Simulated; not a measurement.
# B on Rh(111): change of the work function, part 2 of 4

How does B on the fcc site change the work function of Rh(111) as the layer fills?

Plane-wave DFT, PBE, built-in PAW.

So far, work function, upper face (eV): step 2 (the clean slab) 5.17.

**3. The covered slab, k-mesh 4×4×1, coverage 0.111 ML**

System of this step: BRh36 (B/Rh(111)). The cell holds 37 atoms: 36 Rh and 1 B. Its edges and angles: a = 8.061 Å, b = 8.061 Å, c = 26.309 Å, α = 90.0°, β = 90.0°, γ = 60.0°. Vacuum lies along c.

The clean slab as it ended is repeated in the plane and the adsorbate is set on one face; the cell's size fixes the coverage, and the k-mesh shrinks with it to keep the sampling density about even. Adsorbate and upper layers relax, since the dipole depends on the height.

Input file input.yaml:

```yaml
crystal:
  lattice:
    - [8.0610173054, -1.0e-10, 0.0]
    - [4.0305086528, 6.9810457668, 0.0]
    - [0.0, 0.0, 26.3093179413]
  atoms:
    - { symbol: Rh, position: [0.0, 0.0, 0.3420841247] }
    - { symbol: Rh, position: [0.1111111111, 0.1111111111, 0.4254740107] }
    - { symbol: Rh, position: [0.2222222222, 0.2222222222, 0.508720449] }
    - { symbol: Rh, position: [0.0, 0.0, 0.5919503694] }
    - { symbol: Rh, position: [0.0, 0.3333333333, 0.3420841247] }
    - { symbol: Rh, position: [0.1111111111, 0.4444444444, 0.4254740107] }
    - { symbol: Rh, position: [0.2222222222, 0.5555555556, 0.508720449] }
    - { symbol: Rh, position: [0.0, 0.3333333333, 0.5919503694] }
    - { symbol: Rh, position: [0.0, 0.6666666667, 0.3420841247] }
    - { symbol: Rh, position: [0.1111111111, 0.7777777778, 0.4254740107] }
    - { symbol: Rh, position: [0.2222222222, 0.8888888889, 0.508720449] }
    - { symbol: Rh, position: [0.0, 0.6666666667, 0.5919503694] }
    - { symbol: Rh, position: [0.3333333333, 0.0, 0.3420841247] }
    - { symbol: Rh, position: [0.4444444444, 0.1111111111, 0.4254740107] }
    - { symbol: Rh, position: [0.5555555556, 0.2222222222, 0.508720449] }
    - { symbol: Rh, position: [0.3333333333, 0.0, 0.5919503694] }
    - { symbol: Rh, position: [0.3333333333, 0.3333333333, 0.3420841247] }
    - { symbol: Rh, position: [0.4444444444, 0.4444444444, 0.4254740107] }
    - { symbol: Rh, position: [0.5555555556, 0.5555555556, 0.508720449] }
    - { symbol: Rh, position: [0.3333333333, 0.3333333333, 0.5919503694] }
    - { symbol: Rh, position: [0.3333333333, 0.6666666667, 0.3420841247] }
    - { symbol: Rh, position: [0.4444444444, 0.7777777778, 0.4254740107] }
    - { symbol: Rh, position: [0.5555555556, 0.8888888889, 0.508720449] }
    - { symbol: Rh, position: [0.3333333333, 0.6666666667, 0.5919503694] }
    - { symbol: Rh, position: [0.6666666667, 0.0, 0.3420841247] }
    - { symbol: Rh, position: [0.7777777778, 0.1111111111, 0.4254740107] }
    - { symbol: Rh, position: [0.8888888889, 0.2222222222, 0.508720449] }
    - { symbol: Rh, position: [0.6666666667, 0.0, 0.5919503694] }
    - { symbol: Rh, position: [0.6666666667, 0.3333333333, 0.3420841247] }
    - { symbol: Rh, position: [0.7777777778, 0.4444444444, 0.4254740107] }
    - { symbol: Rh, position: [0.8888888889, 0.5555555556, 0.508720449] }
    - { symbol: Rh, position: [0.6666666667, 0.3333333333, 0.5919503694] }
    - { symbol: Rh, position: [0.6666666667, 0.6666666667, 0.3420841247] }
    - { symbol: Rh, position: [0.7777777778, 0.7777777778, 0.4254740107] }
    - { symbol: Rh, position: [0.8888888889, 0.8888888889, 0.508720449] }
    - { symbol: Rh, position: [0.6666666667, 0.6666666667, 0.5919503694] }
    - { symbol: B, position: [0.1111111111, 0.1111111111, 0.6579158753] }
kpoints:
  mp_grid: { grid: [4, 4, 1] }
hamiltonian:
  xc: pbe
scf:
  occupations: { method: fermi_dirac, width: 0.1 }
  convergence: { dr2_threshold: 1.0e-08 }
efield:
  axis: 3
  dipole_correction: true
  ramp_position: 0.97
  ramp_width: 0.06
relax:
  f_tol: 0.02
  max_steps: 60
  constraints:
    - { sites: [0, 1, 4, 5, 8, 9, 12, 13, 16, 17, 20, 21, 24, 25, 28, 29, 32, 33] }
output:
  write_potential: true
  write_density: true
  volumetric_format: npy
```

On the command line:

```console
$ dft run input.yaml --threads 4 --pin off --max-ram 16384MiB --backend cpu --events-out ev --progress --plain --runs-dir out
```

Numbers of over 12 decimals in the logs are rounded to 6 here.

What it wrote:

```text
[...]
Crystal: 37 atoms, lattice volume = 1480.539 Å³
Basis set: ecut = 420 eV, 29025 PW (Γ), exchange–correlation on 108×108×360 points (8 copies of the dense FFT grid, shifted against one another)
Bands: 369, of which v1, the nominal top of the filled ones, is band 308 counted from 1 (307 counted from 0)
Symmetry: 6 space group operations
[...]
k-points: 4 of 16 (time reversal used)
[...]
SCF iter   1: F=—  HF=-230644.892687 eV  |F-HF|=—  |Δ(HF+E_count)|=         —  Δρ=4.15e-3  dr2=5.77e-1  ethr=1.77e-3  p=-0.071 e·Å  D=-8.65e-3 V/Å  ΔV_dip=0.23 eV  dr2_dipole=1.09e-1  V_vac-E_F(+/−)=5.22/4.99 eV  ⟨swp⟩=7.8  Hψ=6479  notcnv=0  defer=40
[...]
SCF iter  10: F=-230644.891199 eV  HF=-230644.891199 eV  |F-HF|=5.53e-8  |Δ(HF+E_count)|=   7.68e-8  Δρ=3.68e-7  dr2=3.13e-9  ethr=1.63e-12  p=-0.055 e·Å  D=-6.78e-3 V/Å  ΔV_dip=0.18 eV  dr2_dipole=1.14e-11  V_vac-E_F(+/−)=5.33/5.16 eV  ⟨swp⟩=9.8  Hψ=10241  notcnv=0
SCF 1 converged in 10 iterations: F = -230644.891199 eV  dr2 = 3.13e-9
[...]
relax step   1: F+E_penalty+E_count = -230644.89119920 eV  Δ(F+E_penalty+E_count) = +0.000e0 eV  max|allowed force component| = 3.649e0 eV/Å  Δτ_max = 0.0000 Å  (10 SCF iters, accepted)
[...]
SCF iter  10: F=-230645.835314 eV  HF=-230645.835314 eV  |F-HF|=1.08e-7  |Δ(HF+E_count)|=   2.98e-7  Δρ=6.45e-7  dr2=7.33e-9  ethr=1.63e-12  p=-0.046 e·Å  D=-5.57e-3 V/Å  ΔV_dip=0.15 eV  dr2_dipole=2.11e-10  V_vac-E_F(+/−)=5.30/5.16 eV  ⟨swp⟩=7.8  Hψ=10690  notcnv=0
SCF 2 converged in 10 iterations: F = -230645.835314 eV  dr2 = 7.33e-9
[...]
relax step   2: F+E_penalty+E_count = -230645.83531423 eV  Δ(F+E_penalty+E_count) = -9.441e-1 eV  max|allowed force component| = 2.642e0 eV/Å  Δτ_max = 0.1982 Å  (10 SCF iters, accepted)
SCF iter   1: F=—  HF=-230646.322355 eV  |F-HF|=—  |Δ(HF+E_count)|=         —  Δρ=5.08e-3  dr2=1.28e0  ethr=2.06e-3  p=-0.046 e·Å  D=-5.57e-3 V/Å  ΔV_dip=0.15 eV  dr2_dipole=2.73e-1  V_vac-E_F(+/−)=5.31/5.17 eV  ⟨swp⟩=4.2  Hψ=2902  notcnv=0  defer=71
[...]
SCF iter  11: F=-230646.224766 eV  HF=-230646.224766 eV  |F-HF|=3.78e-8  |Δ(HF+E_count)|=   1.36e-7  Δρ=3.10e-7  dr2=2.43e-9  ethr=1.63e-12  p=-0.042 e·Å  D=-5.11e-3 V/Å  ΔV_dip=0.13 eV  dr2_dipole=6.39e-11  V_vac-E_F(+/−)=5.30/5.16 eV  ⟨swp⟩=9.0  Hψ=9753  notcnv=0
SCF 3 converged in 11 iterations: F = -230646.224766 eV  dr2 = 2.43e-9
[...]
relax step   3: F+E_penalty+E_count = -230646.22476616 eV  Δ(F+E_penalty+E_count) = -3.895e-1 eV  max|allowed force component| = 6.045e-1 eV/Å  Δτ_max = 0.1949 Å  (11 SCF iters, accepted)
[...]
relax step   4: F+E_penalty+E_count = -230646.28033793 eV  Δ(F+E_penalty+E_count) = -5.557e-2 eV  max|allowed force component| = 1.479e-1 eV/Å  Δτ_max = 0.0916 Å  (9 SCF iters, accepted)
SCF iter   1: F=—  HF=-230646.281533 eV  |F-HF|=—  |Δ(HF+E_count)|=         —  Δρ=8.24e-4  dr2=4.16e-2  ethr=5.22e-6  p=-0.039 e·Å  D=-4.74e-3 V/Å  ΔV_dip=0.12 eV  dr2_dipole=1.31e-2  V_vac-E_F(+/−)=5.29/5.17 eV  ⟨swp⟩=2.8  Hψ=2648  notcnv=0  defer=72
[...]
SCF iter   8: F=-230646.282374 eV  HF=-230646.282374 eV  |F-HF|=8.29e-8  |Δ(HF+E_count)|=   2.24e-7  Δρ=6.33e-7  dr2=6.54e-9  ethr=1.63e-12  p=-0.039 e·Å  D=-4.73e-3 V/Å  ΔV_dip=0.12 eV  dr2_dipole=3.25e-11  V_vac-E_F(+/−)=5.29/5.16 eV  ⟨swp⟩=9.5  Hψ=10018  notcnv=0
SCF 5 converged in 8 iterations: F = -230646.282374 eV  dr2 = 6.54e-9
relax step   5: F+E_penalty+E_count = -230646.28237428 eV  Δ(F+E_penalty+E_count) = -2.036e-3 eV  max|allowed force component| = 1.896e-2 eV/Å  Δτ_max = 0.0088 Å  (8 SCF iters, accepted)
NSCF: frozen V_eff on 4 k-points
[...]
SCF converged after 8 iterations
Free energy (F): -230646.282374 eV
[...]
Internal energy: -230644.368759 eV  (E = F + TS)
E sigma→0 (E₀):  -230645.325567 eV
Entropy (-TS):   -1.913615 eV (-51.719 meV/atom)
Fermi energy:    4.081099 eV
Dipole field:    D = -0.004727 V/Å  (p = -0.038680 e·Å, saw-weighted, corrected)
Work function:   Φ+ = 5.2885 eV   Φ− = 5.1641 eV
[...]
--- Forces (eV/Å), atoms counted from 1 ---
  atom   1  Rh     0.01606386     0.00927447     0.04670418
  atom   2  Rh    -0.00000000     0.00000000     0.07633734
  atom   3  Rh     0.00815747     0.00470972    -0.00133128
  atom   4  Rh    -0.00250032    -0.00144356    -0.00591780
  atom   5  Rh    -0.00000000    -0.01854894     0.04670418
  atom   6  Rh    -0.01092468    -0.04199315     0.00789488
  atom   7  Rh    -0.00575197     0.00332090     0.00311147
  atom   8  Rh     0.00000000     0.00288712    -0.00591780
  atom   9  Rh     0.01534461    -0.00885921     0.10744413
  atom  10  Rh     0.03090479     0.03045762     0.00789488
  atom  11  Rh    -0.00000000    -0.00941944    -0.00133128
  atom  12  Rh     0.00225555    -0.00130224    -0.01896430
  atom  13  Rh    -0.01606386     0.00927447     0.04670418
  atom  14  Rh    -0.04182947     0.01153553     0.00789488
  atom  15  Rh    -0.00000000    -0.00664180     0.00311147
  atom  16  Rh     0.00250032    -0.00144356    -0.00591780
  atom  17  Rh     0.01447595     0.00835769    -0.00165473
  atom  18  Rh    -0.00000000     0.00000000    -0.01712553
  atom  19  Rh     0.00575197     0.00332090     0.00311147
  atom  20  Rh    -0.00040755    -0.00023530    -0.01490269
  atom  21  Rh    -0.00000000    -0.01671538    -0.00165473
  atom  22  Rh    -0.03090479     0.03045762     0.00789488
  atom  23  Rh     0.01601844    -0.00924825     0.01127901
  atom  24  Rh     0.00000000     0.00047060    -0.01490269
  atom  25  Rh     0.00000000     0.01771843     0.10744413
  atom  26  Rh     0.04182947     0.01153553     0.00789488
  atom  27  Rh    -0.00815747     0.00470972    -0.00133128
  atom  28  Rh     0.00000000     0.00260448    -0.01896430
  atom  29  Rh    -0.01447595     0.00835769    -0.00165473
  atom  30  Rh     0.01092468    -0.04199315     0.00789488
  atom  31  Rh     0.00000000     0.01849650     0.01127901
  atom  32  Rh     0.00040755    -0.00023530    -0.01490269
  atom  33  Rh    -0.01534461    -0.00885921     0.10744413
  atom  34  Rh    -0.00000000     0.00000000    -0.49362220
  atom  35  Rh    -0.01601844    -0.00924825     0.01127901
  atom  36  Rh    -0.00225555    -0.00130224    -0.01896430
  atom  37  B      0.00000000    -0.00000000     0.00978757
  max |Σ_I F_I| component: 5.05e-5 eV/Å
--- Band table (eV) ---
  k-point 0: bands = [... 304 lower, 3.9800, 3.9968, 4.0325, 4.0325, 4.0376, 4.0524, 4.0524, 4.0574, ... 57 higher]
  k-point 1: bands = [... 304 lower, 3.9817, 4.0240, 4.0624, 4.0872, 4.1179, 4.1697, 4.1800, 4.2000, ... 57 higher]
  k-point 2: bands = [... 304 lower, 3.9610, 4.0626, 4.0798, 4.1472, 4.2015, 4.2307, 4.2329, 4.2595, ... 57 higher]
  k-point 3: bands = [... 304 lower, 4.0128, 4.0847, 4.1055, 4.1714, 4.2005, 4.2161, 4.2520, 4.2954, ... 57 higher]
--- Relaxed structure (5 steps of the walk, 5 accepted, 0 SCFs on fresh bases) ---
  F+E_penalty+E_count = -230646.28237428 eV   max|allowed force component| = 1.896e-2 eV/Å
  atoms:
    - { symbol: Rh, position: [1.1111113280699722e-11, 1.1111113280699722e-11, 0.342084] }
    - { symbol: Rh, position: [0.111111, 0.111111, 0.425474] }
    - { symbol: Rh, position: [0.221641, 0.221641, 0.509188] }
    - { symbol: Rh, position: [-0.00468886, -0.00468886, 0.596128] }
    - { symbol: Rh, position: [1.1111112030448567e-11, 0.333333, 0.342084] }
    - { symbol: Rh, position: [0.111111, 0.444444, 0.425474] }
    - { symbol: Rh, position: [0.221904, 0.555715, 0.508753] }
    - { symbol: Rh, position: [-0.00468886, 0.342711, 0.596128] }
    - { symbol: Rh, position: [-2.2222224060897133e-11, 0.666667, 0.342084] }
    - { symbol: Rh, position: [0.111111, 0.777778, 0.425474] }
    - { symbol: Rh, position: [0.221641, 0.890051, 0.509188] }
    - { symbol: Rh, position: [0.000731259, 0.666301, 0.591655] }
    - { symbol: Rh, position: [0.333333, 1.111111328069972e-11, 0.342084] }
    - { symbol: Rh, position: [0.444444, 0.111111, 0.425474] }
    - { symbol: Rh, position: [0.555715, 0.221904, 0.508753] }
    - { symbol: Rh, position: [0.342711, -0.00468886, 0.596128] }
    - { symbol: Rh, position: [0.333333, 0.333333, 0.342084] }
    - { symbol: Rh, position: [0.444444, 0.444444, 0.425474] }
    - { symbol: Rh, position: [0.555715, 0.555715, 0.508753] }
    - { symbol: Rh, position: [0.335150, 0.335150, 0.592150] }
    - { symbol: Rh, position: [0.333333, 0.666667, 0.342084] }
    - { symbol: Rh, position: [0.444444, 0.777778, 0.425474] }
    - { symbol: Rh, position: [0.555935, 0.888699, 0.508323] }
    - { symbol: Rh, position: [0.335150, 0.663034, 0.592150] }
    - { symbol: Rh, position: [0.666667, -2.2222204306928902e-11, 0.342084] }
    - { symbol: Rh, position: [0.777778, 0.111111, 0.425474] }
    - { symbol: Rh, position: [0.890051, 0.221641, 0.509188] }
    - { symbol: Rh, position: [0.666301, 0.000731259, 0.591655] }
    - { symbol: Rh, position: [0.666667, 0.333333, 0.342084] }
    - { symbol: Rh, position: [0.777778, 0.444444, 0.425474] }
    - { symbol: Rh, position: [0.888699, 0.555935, 0.508323] }
    - { symbol: Rh, position: [0.663034, 0.335150, 0.592150] }
    - { symbol: Rh, position: [0.666667, 0.666667, 0.342084] }
    - { symbol: Rh, position: [0.777778, 0.777778, 0.425474] }
    - { symbol: Rh, position: [0.888699, 0.888699, 0.508323] }
    - { symbol: Rh, position: [0.666301, 0.666301, 0.591655] }
    - { symbol: B, position: [0.111111, 0.111111, 0.639189] }
```

Run time: 24 min. Hardware: 4 threads of AMD EPYC 7571, shared host; peak memory 9.3 GiB.

Relaxation path:

| step | energy less that of the first step (eV) | largest force component (eV/Å) |
| --- | --- | --- |
| 1 | 0.0000 | 3.6485 |
| 2 | -0.9441 | 2.6416 |
| 3 | -1.3336 | 0.6045 |
| 4 | -1.3891 | 0.1479 |
| 5 | -1.3912 | 0.0190 |

Forces are held to the 6 operations that the run works with; a distortion that breaks them can't arise in this run.

The atoms that moved most (Å):

| atom | dx | dy | dz | length |
| --- | --- | --- | --- | --- |
| B37 | 0.000 | 0.000 | -0.493 | 0.493 |
| Rh8 | 0.000 | 0.065 | 0.110 | 0.128 |
| Rh16 | 0.057 | -0.033 | 0.110 | 0.128 |
| Rh4 | -0.057 | -0.033 | 0.110 | 0.128 |
| Rh24 | 0.000 | -0.025 | 0.005 | 0.026 |
| Rh20 | 0.022 | 0.013 | 0.005 | 0.026 |
| Rh32 | -0.022 | 0.013 | 0.005 | 0.026 |
| Rh27 | 0.007 | -0.004 | 0.012 | 0.015 |

Final coordinates:

```xyz
37
Lattice="8.0610 0.0000 0.0000 4.0305 6.9810 0.0000 0.0000 0.0000 26.3093" Properties=species:S:1:pos:R:3
Rh    0.0000    0.0000    9.0000
Rh    1.3435    0.7757   11.1939
Rh    2.6800    1.5473   13.3964
Rh   -0.0567   -0.0327   15.6837
Rh    1.3435    2.3270    9.0000
Rh    2.6870    3.1027   11.1939
Rh    4.0286    3.8795   13.3849
Rh    1.3435    2.3925   15.6837
Rh    2.6870    4.6540    9.0000
Rh    4.0305    5.4297   11.1939
Rh    5.3740    6.2135   13.3964
Rh    2.6914    4.6515   15.5660
Rh    2.6870    0.0000    9.0000
Rh    4.0305    0.7757   11.1939
Rh    5.3740    1.5491   13.3849
Rh    2.7437   -0.0327   15.6837
Rh    4.0305    2.3270    9.0000
Rh    5.3740    3.1027   11.1939
Rh    6.7194    3.8795   13.3849
Rh    4.0525    2.3397   15.5791
Rh    5.3740    4.6540    9.0000
Rh    6.7175    5.4297   11.1939
Rh    8.0633    6.2041   13.3736
Rh    5.3740    4.6287   15.5791
Rh    5.3740    0.0000    9.0000
Rh    6.7175    0.7757   11.1939
Rh    8.0680    1.5473   13.3964
Rh    5.3740    0.0051   15.5660
Rh    6.7175    2.3270    9.0000
Rh    8.0610    3.1027   11.1939
Rh    9.4045    3.8810   13.3736
Rh    6.6955    2.3397   15.5791
Rh    8.0610    4.6540    9.0000
Rh    9.4045    5.4297   11.1939
Rh   10.7457    6.2041   13.3736
Rh    8.0566    4.6515   15.5660
B     1.3435    0.7757   16.8166
```

Numbers from this step:

* energy at zero smearing: -230645.3256 eV
* work function, upper face: 5.288 eV
* work function, lower face: 5.164 eV
* dipole along the normal: -0.03868 e·Å
* step between the vacuum levels: 0.1244 eV

Running mean over 2.194 Å of the planar mean; the ramp of the sawtooth is left out. The electron's electrostatic potential energy less the Fermi level by z:

| z (Å) | electron's electrostatic potential energy less the Fermi level (eV) |
| --- | --- |
| 3.5 | 5.16 |
| 4.0 | 5.16 |
| 4.5 | 5.16 |
| 5.0 | 5.16 |
| 5.5 | 5.15 |
| 6.0 | 5.09 |
| 6.5 | 4.90 |
| 7.0 | 4.16 |
| 7.5 | 0.961 |
| 8.0 | -5.57 |
| 8.5 | -11.0 |
| 9.0 | -12.7 |
| 9.5 | -13.0 |
| 10.0 | -13.1 |
| 10.5 | -13.1 |
| 11.0 | -13.2 |
| 11.5 | -13.3 |
| 12.0 | -13.3 |
| 12.5 | -13.3 |
| 13.0 | -13.2 |
| 13.5 | -13.2 |
| 14.0 | -12.9 |
| 14.5 | -12.7 |
| 15.0 | -12.8 |
| 15.5 | -12.9 |
| 16.0 | -12.1 |
| 16.5 | -7.64 |
| 17.0 | -0.899 |
| 17.5 | 3.26 |
| 18.0 | 4.60 |
| 18.5 | 5.10 |
| 19.0 | 5.24 |
| 19.5 | 5.28 |
| 20.0 | 5.29 |
| 20.5 | 5.29 |
| 21.0 | 5.29 |
| 21.5 | 5.29 |
| 22.0 | 5.29 |
| 22.5 | 5.29 |
| 23.0 | 5.29 |

The relaxation took 5 steps and lowered the energy by 1.4 eV; the largest force on the free atoms ends at 0.019 eV/Å.

The covered face has 5.29 eV, +0.12 eV against the clean one; the bare back face has moved by -0.01 eV, a measure of how thin the slab is.

(Continued in part 3 of 4.)

[Logs are printed without paths, hosts, clocks, repeated set-up lines and the standing remarks that a program may print on its own settings, such as how far it seeks lower states.]

[Hosts, paths, dates, database ids (printed as entryN), source tags and the programs' standing remarks are cut or masked in the printed files.]

[Maps of the electrostatic potential energy from the program leave out the sawtooth potential of an applied field or a dipole correction, so their vacuum need not be flat; planar profiles and work functions include it.]
